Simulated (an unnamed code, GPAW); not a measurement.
# A 5-layer slab of Mo(100): work function by functional and basis, part 2 of 3

Aim: the work function of both faces of a 5-layer slab of Mo(100), and its spread over functionals and bases.

GPAW 26.7.0 and the unnamed code; unnamed-code plane waves; slab in vacuum with a dipole correction, relaxation; PAW set soft_1 (the session's first sound run).

So far, upper work function (eV): step 2 (relaxing the atoms) 3.90.

## Step 3: The slab's potential

With the geometry fixed, the planar mean of the potential gives the vacuum level on each side.

This step: GPAW, PAW setups; slab in vacuum (GPAW 26.7.0).

Input file run.py:

```python
import json
import numpy as np
from ase import Atoms
from gpaw import GPAW, PW

slab = Atoms(
    ['Mo', 'Mo', 'Mo', 'Mo', 'Mo'],
    positions=[
        [0.00000, 0.00000, 8.00000],
        [1.57500, 1.57500, 9.57500],
        [0.00000, 0.00000, 11.12120],
        [1.57500, 1.57500, 12.76547],
        [-0.00000, 0.00000, 14.15176]],
    cell=[[3.15, 0.0, 0.0], [0.0, 3.15, 0.0], [0.0, 0.0, 22.3]],
    pbc=[True, True, False])

slab.calc = GPAW(mode=PW(400), xc='PBE', kpts={'size': (10, 10, 1), 'gamma': True},
                 occupations={'name': 'fermi-dirac', 'width': 0.1}, nbands='160%',
                 convergence={'density': 1e-05}, maxiter=200,
                 poissonsolver={'dipolelayer': 'xy'},
                 symmetry={'tolerance': 1e-3}, txt='slab.txt')
result = {}
energy = slab.get_potential_energy()
fermi = slab.calc.get_fermi_level()
v = slab.calc.get_electrostatic_potential().mean((0, 1)) - fermi
n = slab.calc.get_pseudo_density().mean((0, 1))
L = slab.cell[2, 2]
z = np.arange(len(v)) * L / len(v)
low, high = slab.positions[:, 2].min(), slab.positions[:, 2].max()
below, above = np.interp([low - 5.8, high + 5.8], z, v)
slopes = [np.interp(x, z, np.gradient(v, z)) for x in (low - 5.8, high + 5.8)]
eps = np.array([[slab.calc.get_eigenvalues(k, s) for k in range(len(slab.calc.get_ibz_k_points()))]
                for s in range(slab.calc.get_number_of_spins())]) - fermi
top, bottom = eps[eps < 0].max(), eps[eps > 0].min()
dipole = slab.get_dipole_moment()[2]
print(f'energy {energy:.4f} eV, Fermi level {fermi:.4f} eV, dipole {dipole:.5f} e A')
print(f'potential 5.8 A off the faces, from the Fermi level: lower {below:.4f} eV, upper {above:.4f} eV')
print(f'slope of the potential there: lower {slopes[0]:.5f}, upper {slopes[1]:.5f} eV/A')
print(f'nearest levels on the mesh: {top:.4f} and {bottom:.4f} eV')
print('magnetic moment', round(slab.get_magnetic_moment(), 3))
result.update(energy=energy, fermi=fermi, dipole=dipole, below=below, above=above, slopes=slopes, edges=[top, bottom],
              z=z.tolist(), v=v.tolist(), n=n.tolist(), positions=slab.positions.tolist(),
              forces=slab.get_forces(apply_constraint=False).tolist(), moments=slab.get_magnetic_moments().tolist())
json.dump(result, open('result.json', 'w'))
```

Run with:

```sh
> OMP_NUM_THREADS=1 OPENBLAS_NUM_THREADS=1 python run.py
```

Log:

```text
energy -51.9788 eV, Fermi level 2.2879 eV, dipole 0.00510 e A
potential 5.8 A off the faces, from the Fermi level: lower 3.9843 eV, upper 3.8917 eV
slope of the potential there: lower -0.00036, upper 0.00040 eV/A
nearest levels on the mesh: -0.0036 and 0.0190 eV
magnetic moment 0.0
```

This step gave:

| Quantity | Value |
| --- | --- |
| dipole along the normal | 0.005104 e·Å |
| levels nearest the Fermi level on the mesh | -0.003566, 0.01903 eV from the Fermi level |
| upper work function | 3.892 eV |
| lower work function | 3.984 eV |

The electrostatic potential energy of an electron (without an applied field's), less the Fermi level, planar mean oscillates, so the rows of the table below give means over windows of 1.59 Å about each position, cut where the curve ends. Its maxima inside the range that stand out by 2 % of the span (Å: eV): 8.8: -7.44, 10.3: -8.42, 11.9: -6.97, 13.5: -10.8. Its minima: 8.0: -19.0, 9.6: -19.7, 11.2: -19.7, 12.7: -19.8, 14.1: -19.5.

The electrostatic potential energy of an electron (without an applied field's), less the Fermi level, planar mean by z; means over each step:

| z (Å) | electrostatic potential energy of an electron (without an applied field's), less the Fermi level, planar mean (eV) |
| --- | --- |
| 0.80 | 3.98 |
| 2.39 | 3.98 |
| 3.98 | 3.97 |
| 5.57 | 3.69 |
| 7.16 | -4.56 |
| 8.75 | -13.2 |
| 10.34 | -14.0 |
| 11.93 | -12.7 |
| 13.52 | -15.6 |
| 15.11 | -3.09 |
| 16.70 | 3.67 |
| 18.29 | 3.88 |
| 19.88 | 3.89 |
| 21.47 | 3.89 |

The pseudo valence density, planar mean by z:

| z (Å) | pseudo valence density, planar mean (e/Å³) |
| --- | --- |
| 0.00 | 0 |
| 0.64 | 0 |
| 1.27 | 0 |
| 1.70 | 0 |
| 2.34 | 4.7e-6 |
| 2.97 | 1.8e-5 |
| 3.61 | 7.3e-5 |
| 4.25 | 2.9e-4 |
| 4.67 | 7.1e-4 |
| 5.31 | 0.00278 |
| 5.95 | 0.0108 |
| 6.58 | 0.0427 |
| 7.22 | 0.233 |
| 7.86 | 1.31 |
| 8.28 | 1.03 |
| 8.92 | 0.525 |
| 9.56 | 1.46 |
| 10.19 | 0.547 |
| 10.83 | 1.04 |
| 11.26 | 1.35 |
| 11.89 | 0.443 |
| 12.53 | 1.16 |
| 13.17 | 0.863 |
| 13.80 | 0.943 |
| 14.23 | 1.42 |
| 14.87 | 0.283 |
| 15.50 | 0.0490 |
| 16.14 | 0.0119 |
| 16.78 | 0.00299 |
| 17.42 | 7.6e-4 |
| 17.84 | 3.0e-4 |
| 18.48 | 7.8e-5 |
| 19.11 | 2.0e-5 |
| 19.75 | 5.1e-6 |
| 20.39 | 0 |
| 20.81 | 0 |
| 21.45 | 0 |
| 22.09 | 0 |

Force by atom:

| atom | x (eV/Å) | y (eV/Å) | z (eV/Å) | size |
| --- | --- | --- | --- | --- |
| Mo1 | 0.00 | 0.00 | 1.02 | 1.02 |
| Mo2 | 0.00 | 0.00 | -1.01 | 1.01 |
| Mo3 | 0.00 | 0.00 | 0.01 | 0.01 |
| Mo4 | 0.00 | 0.00 | -0.03 | 0.03 |
| Mo5 | 0.00 | 0.00 | 0.01 | 0.01 |

The potential is flat to 4.0e-4 eV/Å where it is read, so the vacuum is wide enough. The geometry is the other program's minimum; here the largest force on a free atom is 0.033 eV/Å.

## Step 4: Self-consistent run: xc = "vdW-DF2"

The same geometry under vdW-DF2, to see how far the functional moves the levels against the vacuum (the van der Waals functionals take revPBE setups).

Changes to run.py since step 3:

```diff
@@ -16,3 +16,3 @@
 
-slab.calc = GPAW(mode=PW(400), xc='PBE', kpts={'size': (10, 10, 1), 'gamma': True},
+slab.calc = GPAW(mode=PW(400), xc='vdW-DF2', kpts={'size': (10, 10, 1), 'gamma': True},
                  occupations={'name': 'fermi-dirac', 'width': 0.1}, nbands='160%',
```

Log:

```text
energy -460.6715 eV, Fermi level 2.0951 eV, dipole 0.00341 e A
potential 5.8 A off the faces, from the Fermi level: lower 4.4198 eV, upper 4.3582 eV
slope of the potential there: lower -0.00055, upper 0.00055 eV/A
nearest levels on the mesh: -0.0187 and 0.0062 eV
magnetic moment 0.0
```

Numbers from this step:

| Quantity | Value |
| --- | --- |
| dipole along the normal | 0.003407 e·Å |
| levels nearest the Fermi level on the mesh | -0.01868, 0.006169 eV from the Fermi level |
| upper work function | 4.358 eV |
| lower work function | 4.420 eV |

The electrostatic potential energy of an electron (without an applied field's), less the Fermi level, planar mean oscillates, so the rows of the table below give means over windows of 1.59 Å about each position, cut where the curve ends. Its maxima inside the range that stand out by 2 % of the span (Å: eV): 8.8: -7.67, 10.3: -8.65, 11.9: -7.23, 13.5: -11.0. Its minima: 8.0: -19.1, 9.6: -19.9, 11.2: -19.9, 12.7: -20.0, 14.1: -19.6.

The electrostatic potential energy of an electron (without an applied field's), less the Fermi level, planar mean by z; means over each step:

| z (Å) | electrostatic potential energy of an electron (without an applied field's), less the Fermi level, planar mean (eV) |
| --- | --- |
| 0.80 | 4.42 |
| 2.39 | 4.42 |
| 3.98 | 4.40 |
| 5.57 | 4.04 |
| 7.16 | -4.54 |
| 8.75 | -13.4 |
| 10.34 | -14.2 |
| 11.93 | -12.9 |
| 13.52 | -15.8 |
| 15.11 | -3.06 |
| 16.70 | 4.06 |
| 18.29 | 4.35 |
| 19.88 | 4.36 |
| 21.47 | 4.36 |

The pseudo valence density, planar mean oscillates, so the rows of the table below give means over windows of 1.49 Å about each position, cut where the curve ends. Its maxima inside the range that stand out by 2 % of the span (Å: e/Å³): 8.1: 1.41, 9.6: 1.46, 11.0: 1.43, 12.7: 1.47, 14.2: 1.42. Its minima: 8.7: 0.499, 10.4: 0.505, 11.9: 0.440, 13.4: 0.642.

The pseudo valence density, planar mean by z; means over each step:

| z (Å) | pseudo valence density, planar mean (e/Å³) |
| --- | --- |
| 2.23 | 8.9e-6 |
| 3.72 | 2.1e-4 |
| 5.21 | 0.00400 |
| 6.70 | 0.112 |
| 8.19 | 0.885 |
| 9.68 | 0.922 |
| 11.17 | 0.910 |
| 12.66 | 0.933 |
| 14.15 | 0.899 |
| 15.64 | 0.0659 |
| 17.13 | 0.00262 |
| 18.62 | 1.3e-4 |

Force by atom:

| atom | x (eV/Å) | y (eV/Å) | z (eV/Å) | size |
| --- | --- | --- | --- | --- |
| Mo1 | 0.00 | 0.00 | -0.01 | 0.01 |
| Mo2 | 0.00 | 0.00 | -1.12 | 1.12 |
| Mo3 | 0.00 | 0.00 | 0.01 | 0.01 |
| Mo4 | 0.00 | 0.00 | 0.04 | 0.04 |
| Mo5 | 0.00 | 0.00 | 1.09 | 1.09 |

The upper face's work function is 4.358 eV, against 3.892 eV in the first plane-wave PBE run at this geometry.

## Step 5: Self-consistent run: xc = "revPBE"

The same geometry under revPBE, to see how far the functional moves the levels against the vacuum.

Changes to run.py since step 4:

```diff
@@ -16,3 +16,3 @@
 
-slab.calc = GPAW(mode=PW(400), xc='vdW-DF2', kpts={'size': (10, 10, 1), 'gamma': True},
+slab.calc = GPAW(mode=PW(400), xc='revPBE', kpts={'size': (10, 10, 1), 'gamma': True},
                  occupations={'name': 'fermi-dirac', 'width': 0.1}, nbands='160%',
```

Log:

```text
energy -49.9185 eV, Fermi level 2.4007 eV, dipole 0.00537 e A
potential 5.8 A off the faces, from the Fermi level: lower 3.8323 eV, upper 3.7348 eV
slope of the potential there: lower -0.00041, upper 0.00043 eV/A
nearest levels on the mesh: -0.0052 and 0.0190 eV
magnetic moment 0.0
```

This step gave:

| Property | Result |
| --- | --- |
| dipole along the normal | 0.005373 e·Å |
| levels nearest the Fermi level on the mesh | -0.005202, 0.01904 eV from the Fermi level |
| upper work function | 3.735 eV |
| lower work function | 3.832 eV |

The electrostatic potential energy of an electron (without an applied field's), less the Fermi level, planar mean oscillates, so the rows of the table below give means over windows of 1.59 Å about each position, cut where the curve ends. Its maxima inside the range that stand out by 2 % of the span (Å: eV): 8.8: -7.49, 10.3: -8.48, 11.9: -7.03, 13.5: -10.8. Its minima: 8.0: -19.1, 9.6: -19.7, 11.2: -19.7, 12.7: -19.9, 14.1: -19.5.

The electrostatic potential energy of an electron (without an applied field's), less the Fermi level, planar mean by z; means over each step:

| z (Å) | electrostatic potential energy of an electron (without an applied field's), less the Fermi level, planar mean (eV) |
| --- | --- |
| 0.80 | 3.83 |
| 2.39 | 3.83 |
| 3.98 | 3.82 |
| 5.57 | 3.54 |
| 7.16 | -4.64 |
| 8.75 | -13.2 |
| 10.34 | -14.0 |
| 11.93 | -12.7 |
| 13.52 | -15.7 |
| 15.11 | -3.18 |
| 16.70 | 3.52 |
| 18.29 | 3.73 |
| 19.88 | 3.73 |
| 21.47 | 3.74 |

The upper face's work function is 3.735 eV, against 3.892 eV in the first plane-wave PBE run at this geometry.

## Step 6: Self-consistent run: xc = "LDA"

The same geometry under LDA, to see how far the functional moves the levels against the vacuum.

Changes to run.py since step 5:

```diff
@@ -16,3 +16,3 @@
 
-slab.calc = GPAW(mode=PW(400), xc='revPBE', kpts={'size': (10, 10, 1), 'gamma': True},
+slab.calc = GPAW(mode=PW(400), xc='LDA', kpts={'size': (10, 10, 1), 'gamma': True},
                  occupations={'name': 'fermi-dirac', 'width': 0.1}, nbands='160%',
```

Log:

```text
energy -57.5319 eV, Fermi level 1.9888 eV, dipole 0.00462 e A
potential 5.8 A off the faces, from the Fermi level: lower 4.2989 eV, upper 4.2152 eV
slope of the potential there: lower -0.00029, upper 0.00032 eV/A
nearest levels on the mesh: -0.0071 and 0.0011 eV
magnetic moment 0.0
```

Numbers from this step:

- dipole along the normal: 0.004620 e·Å
- levels nearest the Fermi level on the mesh: -0.007121, 0.001065 eV from the Fermi level
- upper work function: 4.215 eV
- lower work function: 4.299 eV

The electrostatic potential energy of an electron (without an applied field's), less the Fermi level, planar mean oscillates, so the rows of the table below give means over windows of 1.59 Å about each position, cut where the curve ends. Its maxima inside the range that stand out by 2 % of the span (Å: eV): 8.8: -7.15, 10.3: -8.12, 11.9: -6.68, 13.5: -10.5. Its minima: 8.0: -18.8, 9.6: -19.5, 11.2: -19.4, 12.7: -19.6, 14.1: -19.2.

Table of electrostatic potential energy of an electron (without an applied field's), less the Fermi level, planar mean by z; means over each step:

| z (Å) | electrostatic potential energy of an electron (without an applied field's), less the Fermi level, planar mean (eV) |
| --- | --- |
| 0.80 | 4.29 |
| 2.39 | 4.30 |
| 3.98 | 4.29 |
| 5.57 | 4.01 |
| 7.16 | -4.29 |
| 8.75 | -12.9 |
| 10.34 | -13.7 |
| 11.93 | -12.4 |
| 13.52 | -15.4 |
| 15.11 | -2.81 |
| 16.70 | 4.00 |
| 18.29 | 4.21 |
| 19.88 | 4.22 |
| 21.47 | 4.22 |

The upper face's work function is 4.215 eV, against 3.892 eV in the first plane-wave PBE run at this geometry.

## Step 7: Real-space grid: mode = "fd"

A real-space grid is a second complete basis, so it checks the plane-wave result.

Changes to run.py since step 6:

```diff
@@ -3,3 +3,3 @@
 from ase import Atoms
-from gpaw import GPAW, PW
+from gpaw import GPAW
 
@@ -16,3 +16,3 @@
 
-slab.calc = GPAW(mode=PW(400), xc='LDA', kpts={'size': (10, 10, 1), 'gamma': True},
+slab.calc = GPAW(mode='fd', h=0.18, xc='PBE', kpts={'size': (10, 10, 1), 'gamma': True},
                  occupations={'name': 'fermi-dirac', 'width': 0.1}, nbands='160%',
```

Log:

```text
energy -52.1665 eV, Fermi level -3.9374 eV, dipole 0.00509 e A
potential 5.8 A off the faces, from the Fermi level: lower 3.9837 eV, upper 3.8909 eV
slope of the potential there: lower -0.00026, upper 0.00025 eV/A
nearest levels on the mesh: -0.0029 and 0.0190 eV
magnetic moment 0.0
```

Numbers from this step:

```yaml
dipole_along_the_normal: 0.005091 e·Å
levels_nearest_the_fermi_level_on_the_mesh: -0.002887, 0.01901 eV from the Fermi level
upper_work_function: 3.891 eV
lower_work_function: 3.984 eV
```

The upper face's work function is 3.891 eV, against 3.892 eV in the first plane-wave PBE run at this geometry.

## Step 8: Atomic orbitals: mode = "lcao"

Atom-centred orbitals end a few angstrom from the surface, which tests how much the density's tail matters.

Changes to run.py since step 7:

```diff
@@ -16,4 +16,4 @@
 
-slab.calc = GPAW(mode='fd', h=0.18, xc='PBE', kpts={'size': (10, 10, 1), 'gamma': True},
-                 occupations={'name': 'fermi-dirac', 'width': 0.1}, nbands='160%',
+slab.calc = GPAW(mode='lcao', basis='dzp', h=0.18, xc='PBE', kpts={'size': (10, 10, 1), 'gamma': True},
+                 occupations={'name': 'fermi-dirac', 'width': 0.1}, nbands='120%',
                  convergence={'density': 1e-05}, maxiter=200,
```

Log:

```text
energy -49.0679 eV, Fermi level -3.9119 eV, dipole 0.00549 e A
potential 5.8 A off the faces, from the Fermi level: lower 3.9619 eV, upper 3.8619 eV
slope of the potential there: lower -0.00004, upper 0.00004 eV/A
nearest levels on the mesh: -0.0165 and 0.0020 eV
magnetic moment 0.0
```

This step gave:

```yaml
dipole_along_the_normal: 0.005489 e·Å
levels_nearest_the_fermi_level_on_the_mesh: -0.01647, 0.001987 eV from the Fermi level
upper_work_function: 3.862 eV
lower_work_function: 3.962 eV
```

The electrostatic potential energy of an electron (without an applied field's), less the Fermi level, planar mean oscillates, so the rows of the table below give means over windows of 1.53 Å about each position, cut where the curve ends. Its maxima inside the range that stand out by 2 % of the span (Å: eV): 8.8: -7.54, 10.3: -8.43, 12.0: -6.91, 13.5: -11.0. Its minima: 8.0: -19.2, 9.6: -19.7, 11.2: -19.8, 12.8: -20.0, 14.1: -19.5.

Table of electrostatic potential energy of an electron (without an applied field's), less the Fermi level, planar mean by z; means over each step:

| z (Å) | electrostatic potential energy of an electron (without an applied field's), less the Fermi level, planar mean (eV) |
| --- | --- |
| 0.77 | 3.96 |
| 2.29 | 3.96 |
| 3.82 | 3.96 |
| 5.35 | 3.79 |
| 6.88 | -1.00 |
| 8.41 | -13.0 |
| 9.95 | -13.9 |
| 11.47 | -13.2 |
| 13.00 | -14.9 |
| 14.53 | -10.4 |
| 16.06 | 3.07 |
| 17.59 | 3.83 |
| 19.12 | 3.86 |
| 20.65 | 3.86 |
| 22.18 | 3.86 |

The upper face's work function is 3.862 eV, against 3.892 eV in the first plane-wave PBE run at this geometry.

## Step 9: Result by level

Results by setting:

| no. | run | upper work function (eV) | lower work function (eV) |
| --- | --- | --- | --- |
| 1 | pw | 3.892 | 3.984 |
| 2 | vdW DF2 | 4.358 | 4.420 |
| 3 | revPBE | 3.735 | 3.832 |
| 4 | LDA | 4.215 | 4.299 |
| 5 | fd | 3.891 | 3.984 |
| 6 | lcao | 3.862 | 3.962 |

(Part 2 of 3 ends here.)

[Logs are printed without paths, hosts, clocks, repeated set-up lines and the standing remarks that a program may print on its own settings, such as how far it seeks lower states.]

[Hosts, paths, dates, database ids (printed as entryN), source tags and the programs' standing remarks are cut or masked in the printed files.]
